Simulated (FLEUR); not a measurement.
## YbNi2: parallel and opposed starts

Wanted: the moments of YbNi2 and the energy of each order that was tried.

Main program and level: FLEUR MaX-R8.1; LDA (VWN) with U = 4.02 eV, J = 0.7 eV on Yb f; all-electron FLAPW, Dirac cores, scalar-relativistic bands.

**1. The starting structure**

Symmetry: Fd-3m, No. 227, cubic system. The conventional cell has a = 7.099 Å, b = 7.099 Å, c = 7.099 Å, α = 90.00°, β = 90.00°, γ = 90.00°. Nearest to Yb lie 12 Ni at 2.94 Å and 4 Yb at 3.07 Å. Nearest to Ni lie 6 Ni at 2.51 Å and 6 Yb at 2.94 Å. Farther neighbours are not listed.

Coordinates:

```xyz
6
Lattice="0.0000 3.5495 3.5495 3.5495 0.0000 3.5495 3.5495 3.5495 0.0000" Properties=species:S:1:pos:R:3 pbc="T T T"
Yb    0.0000    0.0000    0.0000
Yb    1.7748    1.7748    1.7748
Ni    4.4369    4.4369    4.4369
Ni    4.4369    2.6621    2.6621
Ni    2.6621    2.6621    4.4369
Ni    2.6621    4.4369    2.6621
```

**2. Order 1, typed as ferro ++++++**

The parallel start is the test of whether parallel moments hold. The U counters the self-interaction that shrinks the moments of a localised shell.

The file n_mmp_mat seeds the f occupations with whole cubic orbitals by Hund's first rule, so that the U acts from the first pass. inpgen writes inp.xml from crystal.txt; cutoffs, mixing, functional, smearing and local orbitals are then set in the file. The k list default-1 (kpts.xml, not shown) is a Γ-centred 8×8×8 mesh; where the ranks do not divide the number of points, some are split in two of half the weight.

Contents of inp.xml:

```
<?xml version="1.0" encoding="UTF-8" standalone="no"?>
<fleurInput fleurInputVersion="0.39">
   <comment>
      YbNi2
   </comment>
   <calculationSetup>
      <cutoffs Kmax="3.6" Gmax="10.8" GmaxXC="10.8" numbands="0"/>
      <scfLoop itmax="130" minDistance="0.0001" maxIterBroyd="15" imix="Anderson" alpha="0.05" precondParam="0.0" spinf="2.0" sdNocoIR="T"/>
      <coreElectrons ctail="T" frcor="F" kcrel="0" coretail_lmax="0"/>
      <xcFunctional name="vwn" relativisticCorrections="F"/>
      <magnetism jspins="2"/>
      <soc l_soc="F" theta="0.0" phi="0.0" spav="F"/>
      <expertModes spex="0" secvar="F"/>
      <geometryOptimization l_f="F" forcealpha="1.0" forcemix="BFGS" epsdisp="0.00001" epsforce="0.00001"/>
      <ldaU l_linMix="F" mixParam="0.05" spinf="1.0"/>
   </calculationSetup>
   <cell>
      <bzIntegration valenceElectrons="120.0" mode="hist" fermiSmearingEnergy="0.00110248">
         <kPointListSelection listName="default-1"/>
         <xi:include xmlns:xi="http://www.w3.org/2001/XInclude" href="kpts.xml"> </xi:include>
      </bzIntegration>
      <xi:include xmlns:xi="http://www.w3.org/2001/XInclude" href="sym.xml"> </xi:include>
      <bulkLattice scale="1.0">
         <bravaisMatrix>
            <row-1>    0.0000000000000000     6.7075828792676999     6.7075828792676999</row-1>
            <row-2>    6.7075828792676999     0.0000000000000000     6.7075828792676999</row-2>
            <row-3>    6.7075828792676999     6.7075828792676999     0.0000000000000000</row-3>
         </bravaisMatrix>
      </bulkLattice>
   </cell>
   <atomSpecies>
      <species name="Ytterbium 1.001" element="Yb" atomicNumber="70">
         <mtSphere radius="2.8" gridPoints="925" logIncrement="0.014"/>
         <atomicCutoffs lmax="10" lnonsphr="8"/>
         <electronConfig flipSpins="F">
            <coreConfig>(1s1/2) (2s1/2) (2p1/2) (2p3/2) (3s1/2) (3p1/2) (3p3/2) (4s1/2) (3d3/2) (3d5/2) (4p1/2) (4p3/2) (4d3/2) (4d5/2)</coreConfig>
            <valenceConfig>(5s1/2) (5p1/2) (5p3/2) (6s1/2) (4f5/2) (4f7/2)</valenceConfig>
         </electronConfig>
         <energyParameters s="6" p="6" d="5" f="4"/>
         <ldaU l="3" U="4.02" J="0.7" l_amf="F"/>
         <lo type="SCLO" l="0" n="5" eDeriv="0"/>
         <lo type="SCLO" l="1" n="5" eDeriv="0"/>
      </species>
      <species name="Nickel (Ni1.000" element="Ni" atomicNumber="28">
         <mtSphere radius="2.31" gridPoints="763" logIncrement="0.016"/>
         <atomicCutoffs lmax="8" lnonsphr="6"/>
         <electronConfig flipSpins="F">
            <coreConfig>(1s1/2) (2s1/2) (2p1/2) (2p3/2)</coreConfig>
            <valenceConfig>(3s1/2) (3p1/2) (3p3/2) (4s1/2) (3d3/2) (3d5/2)</valenceConfig>
            <stateOccupation state="(3d3/2)" spinUp="1.6" spinDown="1.6"/>
            <stateOccupation state="(3d5/2)" spinUp="2.9" spinDown="1.9"/>
         </electronConfig>
         <energyParameters s="4" p="4" d="3" f="4"/>
         <lo type="SCLO" l="0" n="3" eDeriv="0"/>
         <lo type="SCLO" l="1" n="3" eDeriv="0"/>
      </species>
   </atomSpecies>
   <atomGroups>
      <atomGroup species="Ytterbium 1.001">
         <relPos label="                   1">-1.000/8.000 -1.000/8.000 -1.000/8.000</relPos>
         <relPos label="                   2">1.000/8.000 1.000/8.000 1.000/8.000</relPos>
         <force calculate="T" relaxXYZ="TTT"/>
      </atomGroup>
      <atomGroup species="Nickel (Ni1.000">
         <relPos label="                   3">1.000/2.000 1.000/2.000 1.000/2.000</relPos>
         <relPos label="                   4">.0000000000 1.000/2.000 1.000/2.000</relPos>
         <relPos label="                   5">1.000/2.000 1.000/2.000 .0000000000</relPos>
         <relPos label="                   6">1.000/2.000 .0000000000 1.000/2.000</relPos>
         <force calculate="T" relaxXYZ="TTT"/>
      </atomGroup>
   </atomGroups>
   <output dos="F" band="F" slice="F">
      <bandDOS minEnergy="-.5*Htr" maxEnergy="0.5*Htr" sigma="0.015" storeEVData="T"/>
      <plotting iplot="0" polar="F">
         <plot TwoD="T" vec1="  1.0  0.0  0.0" vec2="  0.0  1.0  0.0" vec3="  0.0  0.0  1.0" zero="  0.0  0.0  0.0" file="plot"/>
      </plotting>
      <moessbauerParams electricFieldGradient="F" isomerShift="F" coreHyperfine="F" valenceHyperfine="F"/>
   </output>
</fleurInput>
```

Contents of crystal.txt:

```
YbNi2
&input film=F cartesian=F /
0.00000000000  3.54950000000  3.54950000000
3.54950000000  0.00000000000  3.54950000000
3.54950000000  3.54950000000  0.00000000000
1.8897261246
1.0 1.0 1.0

6
70 0.00000000000  0.00000000000  0.00000000000 : 1.001
70 0.25000000000  0.25000000000  0.25000000000 : 1.001
28 0.62500000000  0.62500000000  0.62500000000 : 1.000
28 0.12500000000  0.62500000000  0.62500000000 : 1.000
28 0.62500000000  0.62500000000  0.12500000000 : 1.000
28 0.62500000000  0.12500000000  0.62500000000 : 1.000

&kpt div1=8 div2=8 div3=8 gamma=T /
```

On the command line:

```
$ OMP_NUM_THREADS=1 inpgen -f crystal.txt > inpgen.log  # inp.xml is then edited as shown
$ OMP_NUM_THREADS=1 mpirun -n 4 fleur_MPI > fleur.log
```

The program printed:

```text
Welcome to FLEUR        (www.flapw.de)
      MaX-Release 8.1          (www.max-centre.eu)

 ========== k-point set info ==========
 Selected k-point list: default-1
 k-point list type: mesh
 0 x 0 x 0
 Number of k points: 32

 ------------Calculation Setup---------------------------
 Number of MPI-tasks      :            4
 Number of PE/node        :            4
 Number of OMP-threads    :            1
 k-points in parallel     :            4
 pe's per k-point         :            1
 No of k-point loops      :            8
 Eigenvalue solver        :       lapack
 Number of basis functions:          567
 Approximate size of matrices (H+S) per k-point:         0.005 GB
 --------------------------------------------------------
 Iteration:     1   Distance:     166.71884270 me/bohr^3
 Iteration:     2   Distance:      28.20731618 me/bohr^3
 Iteration:     3   Distance:      39.59876665 me/bohr^3
 Iteration:     4   Distance:      27.01101176 me/bohr^3
 Iteration:     5   Distance:      20.60269190 me/bohr^3
 Iteration:     6   Distance:      15.90073101 me/bohr^3
 Iteration:     7   Distance:      17.72290419 me/bohr^3
 Iteration:     8   Distance:      18.14699727 me/bohr^3
 Iteration:     9   Distance:       8.29282587 me/bohr^3
 Iteration:    10   Distance:       4.33278787 me/bohr^3
[... 23 iterations left out ...]
 Iteration:    34   Distance:       0.00732901 me/bohr^3
 Iteration:    35   Distance:       0.01470348 me/bohr^3
 Iteration:    36   Distance:       0.01054990 me/bohr^3
 Iteration:    37   Distance:       0.01080181 me/bohr^3
 Iteration:    38   Distance:       0.00485724 me/bohr^3
 Iteration:    39   Distance:       0.00198615 me/bohr^3
 Iteration:    40   Distance:       0.00099075 me/bohr^3
 Iteration:    41   Distance:       0.00023978 me/bohr^3
 Iteration:    42   Distance:       0.00026717 me/bohr^3
 Iteration:    43   Distance:       0.00002516 me/bohr^3

 ********************************************************************
 Run finished successfully
 Stop message:
   all done
 ********************************************************************

--- out.xml (last complete iteration) ---
<iteration numberForCurrentRun="   43" overallNumber="   43">
         [... left out ...]
         <bandgap value="0.0001716518" units="eV"/>
         <sumValenceSingleParticleEnergies value="-69.5974595798" units="Htr"/>
         <FermiEnergy value="0.3074221844" units="Htr"/>
         <valenceDensity>
            <mtCharges spin="1">
               <mtCharge atomType="1" total="11.3593727" s="1.1458892" p="3.0366170" d="0.3049792" f="6.8644617"/>
               <mtCharge atomType="2" total="8.6023891" s="1.2454175" p="3.1696333" d="4.1763510" f="0.0083120"/>
            </mtCharges>
            <mtCharges spin="2">
               <mtCharge atomType="1" total="11.3594960" s="1.1454183" p="3.0373122" d="0.3076831" f="6.8616465"/>
               <mtCharge atomType="2" total="8.5563323" s="1.2455513" p="3.1698657" d="4.1299284" f="0.0083250"/>
            </mtCharges>
            <spinDependentCharge spin="1" total="60.0875729" interstitial="2.9592710" mtSpheres="57.1283019"/>
            <spinDependentCharge spin="2" total="59.9124271" interstitial="2.9681058" mtSpheres="56.9443213"/>
            <totalCharge value="120.0000000000"/>
         </valenceDensity>
         [... left out ...]
         <allElectronCharges>
            <spinDependentCharge spin="1" total="126.0875729" interstitial="2.9592722" mtSpheres="123.1283007"/>
            <spinDependentCharge spin="2" total="125.9124271" interstitial="2.9681069" mtSpheres="122.9443201"/>
            <totalCharge value="251.9999999969"/>
         </allElectronCharges>
         <magneticMomentsInMTSpheres units="muBohr">
            <globalMagMoment atomType="1" vec="0.00000   0.00000  -0.00012"/>
            <localMagMoment atomType="1" vec="0.00000   0.00000  -0.00012"/>
            <globalMagMoment atomType="2" vec="0.00000   0.00000   0.04606"/>
            <localMagMoment atomType="2" vec="0.00000   0.00000   0.04606"/>
         </magneticMomentsInMTSpheres>
         <moessbauerParams unitsHFF="kG" unitsIS="e/bohr^3" unitsEFG="Htr/bohr^2">
         </moessbauerParams>
         <totalEnergy value="   -34208.3176914293" units="Htr">
            <sumOfEigenvalues value="   -20669.5054836892">
               <coreElectrons value="-20599.9080241093"/>
               <valenceElectrons value="-69.5974595798"/>
            </sumOfEigenvalues>
            <densityCoulombPotentialIntegral value="-57004.6689407839"/>
            <densityEffectivePotentialIntegral value="-58087.6955384441"/>
            <chargeDenXCDenIntegral value="-816.6489786194"/>
            <FockExchangeEnergyValence value="0.0000000000"/>
            <FockExchangeEnergyCore value="0.0000000000"/>
            <atomTypeDependentContributions atomType="1">
               <electronNucleiInteractionDifferentMTs value="34923.1404239520"/>
               <MadelungTerm value="-52.7774487227"/>
            </atomTypeDependentContributions>
            <atomTypeDependentContributions atomType="2">
               <electronNucleiInteractionDifferentMTs value="7294.3637184812"/>
               <MadelungTerm value="-38.8846450403"/>
            </atomTypeDependentContributions>
            <dftUCorrection value="-1.6419390234"/>
            <tkbTimesEntropy value="0.0008790583"/>
            <freeEnergy value="-34208.3185704877"/>
            <extrapolationTo0K value="-34208.3181309585"/>
         </totalEnergy>
         <ldaUDensityMatrix>
            <densityMatrixFor spin="1" atomType="1" uIndex="1" l="3" U="4.02000000" J="0.70000000">
               (+0.98025,+0.00000) (+0.00000,+0.00000) (+0.00000,+0.00000) (+0.00000,+0.00000) (-0.00243,+0.00000) (+0.00000,+0.00000) (+0.00000,+0.00000)
               (+0.00000,+0.00000) (+0.98130,+0.00000) (+0.00000,+0.00000) (+0.00000,+0.00000) (+0.00000,+0.00000) (+0.00208,+0.00000) (+0.00000,+0.00000)
               (+0.00000,+0.00000) (+0.00000,+0.00000) (+0.98150,+0.00000) (+0.00000,+0.00000) (+0.00000,+0.00000) (+0.00000,+0.00000) (-0.00243,+0.00000)
               (+0.00000,+0.00000) (+0.00000,+0.00000) (+0.00000,+0.00000) (+0.97836,+0.00000) (+0.00000,+0.00000) (+0.00000,+0.00000) (+0.00000,+0.00000)
               (-0.00243,+0.00000) (+0.00000,+0.00000) (+0.00000,+0.00000) (+0.00000,+0.00000) (+0.98150,+0.00000) (+0.00000,+0.00000) (+0.00000,+0.00000)
               (+0.00000,+0.00000) (+0.00208,+0.00000) (+0.00000,+0.00000) (+0.00000,+0.00000) (+0.00000,+0.00000) (+0.98130,+0.00000) (+0.00000,+0.00000)
               (+0.00000,+0.00000) (+0.00000,+0.00000) (-0.00243,+0.00000) (+0.00000,+0.00000) (+0.00000,+0.00000) (+0.00000,+0.00000) (+0.98025,+0.00000)
            </densityMatrixFor>
            <densityMatrixFor spin="2" atomType="1" uIndex="1" l="3" U="4.02000000" J="0.70000000">
               (+0.97985,+0.00000) (+0.00000,+0.00000) (+0.00000,+0.00000) (+0.00000,+0.00000) (-0.00238,+0.00000) (+0.00000,+0.00000) (+0.00000,+0.00000)
               (+0.00000,+0.00000) (+0.98090,+0.00000) (+0.00000,+0.00000) (+0.00000,+0.00000) (+0.00000,+0.00000) (+0.00202,+0.00000) (+0.00000,+0.00000)
               (+0.00000,+0.00000) (+0.00000,+0.00000) (+0.98108,+0.00000) (+0.00000,+0.00000) (+0.00000,+0.00000) (+0.00000,+0.00000) (-0.00238,+0.00000)
               (+0.00000,+0.00000) (+0.00000,+0.00000) (+0.00000,+0.00000) (+0.97800,+0.00000) (+0.00000,+0.00000) (+0.00000,+0.00000) (+0.00000,+0.00000)
               (-0.00238,+0.00000) (+0.00000,+0.00000) (+0.00000,+0.00000) (+0.00000,+0.00000) (+0.98108,+0.00000) (+0.00000,+0.00000) (+0.00000,+0.00000)
               (+0.00000,+0.00000) (+0.00202,+0.00000) (+0.00000,+0.00000) (+0.00000,+0.00000) (+0.00000,+0.00000) (+0.98090,+0.00000) (+0.00000,+0.00000)
               (+0.00000,+0.00000) (+0.00000,+0.00000) (-0.00238,+0.00000) (+0.00000,+0.00000) (+0.00000,+0.00000) (+0.00000,+0.00000) (+0.97985,+0.00000)
            </densityMatrixFor>
         </ldaUDensityMatrix>
         <ldaUDensityMatrixConvergence>
            <distance spin="1" distance="0.000001"/>
            <distance spin="2" distance="0.000001"/>
         </ldaUDensityMatrixConvergence>
         <densityConvergence units="me/bohr^3">
            <chargeDensity spin="1" distance="0.0000127266"/>
            <chargeDensity spin="2" distance="0.0000162103"/>
            <overallChargeDensity distance="0.0000147050"/>
            <spinDensity distance="0.0000251643"/>
         </densityConvergence>
      </iteration>
```

Run time: 1.9 min. Hardware: 4 MPI ranks of Intel Xeon Platinum 8488C (Sapphire Rapids), shared host; peak memory 0.32 GiB; 7.4 min of CPU time.

Spin moment in the muffin-tin sphere by atom:

```csv
atom,spin moment in the muffin-tin sphere (μB)
Yb1,-0.0001
Yb2,-0.0001
Ni3,0.0461
Ni4,0.0461
Ni5,0.0461
Ni6,0.0461
```

Read from the output:

* free energy: -930855.7694 eV
* program's band gap on this mesh (in a metal only a level spacing): 1.72e-4 eV
* final state: weak moments, under 0.15 μB

The moments were lost under the U: either the shell is closed or low-spin here, or a magnetic state was missed.

After 43 cycles the largest moment is only 0.046 μB, under the 0.15 μB from which a state is called magnetic here.

(Continued in part 2 of 2.)

[Logs and program files are shortened in this print: banners, set-up blocks, solver, clock and traceback lines can be left out without a mark of their own.]

[Logs are printed without paths, hosts, clocks, repeated set-up lines and the standing remarks that a program may print on its own settings, such as how far it seeks lower states.]

[Hosts, paths, dates, database ids (printed as entryN), source tags and the programs' standing remarks are cut or masked in the printed files.]

[Where a cell is said to come from a database of computed structures, the database is the Materials Project.]
